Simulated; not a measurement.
Consider ReCl3 (honeycomb trihalide sheet).

The cell holds 8 atoms: 2 Re and 6 Cl. Its edges and angles: a = 5.526 Å, b = 5.526 Å, c = 29.523 Å, α = 90.0°, β = 90.0°, γ = 120.0°. Vacuum lies along c.

```
Re Cl
1.0
     4.51165   -2.25582   -2.25582
    -2.25582    4.51165   -2.25582
    17.04523   17.04523   17.04523
Re Cl
2 6
Direct
  0.33333 0.66667 0.31944
  0.66667 0.33333 0.31944
  0.32622 0.00000 0.36818
  0.00000 0.32622 0.36818
  0.67378 0.67378 0.36818
  0.67378 0.00000 0.27069
  0.00000 0.67378 0.27069
  0.32622 0.32622 0.27069
```

The structure was relaxed with LDA. The structure was generated from a model, not taken from a measurement. The runs that relaxed it are not among those shown. The program's search for lower electronic states was switched off, so nothing shows that the state found is the lowest. Spin-orbit coupling is left out unless a run names it. PAW set soft_2, made with PBE.

A constrained-RPA run (non-magnetic LDA; Re d, bands v4 to c6, 6×6×1 mesh, medium accuracy) builds 10 functions on bands 4.8 eV wide, with 8.0 electrons in the window. The bare on-site interaction is 9.8 eV and the bare J 0.31 eV.

**Question.** Estimate U, U′ and J.

On the Re d shell, U = 3.64 eV (37 % of the bare value), U′ = 3.12 eV, J = 0.22 eV.

The parent state is non-magnetic and the interaction static (zero frequency); U depends on the window and the orbitals, so it belongs to this model alone. Spin-orbit coupling, which is strong for atoms this heavy, is left out.

Cost of the run (SCF and constrained RPA, LDA, ReCl3, 8 atoms, k-mesh 6×6×1, cutoff 420 eV, screening k-mesh 6×6×1): 21 min of wall time on 8 threads of Arm Neoverse V2, shared host.

[Paths, hosts, dates, memory and timing lines, banners, echoed tables and standing remarks are left out of the program output.]

[Logs are printed without paths, hosts, clocks, repeated set-up lines and the standing remarks that a program may print on its own settings, such as how far it seeks lower states.]

[Runs of the session that timed out or met a known fault of the program may be left out.]

[Hosts, paths, dates, database ids (printed as entryN), source tags and the programs' standing remarks are cut or masked in the printed files.]
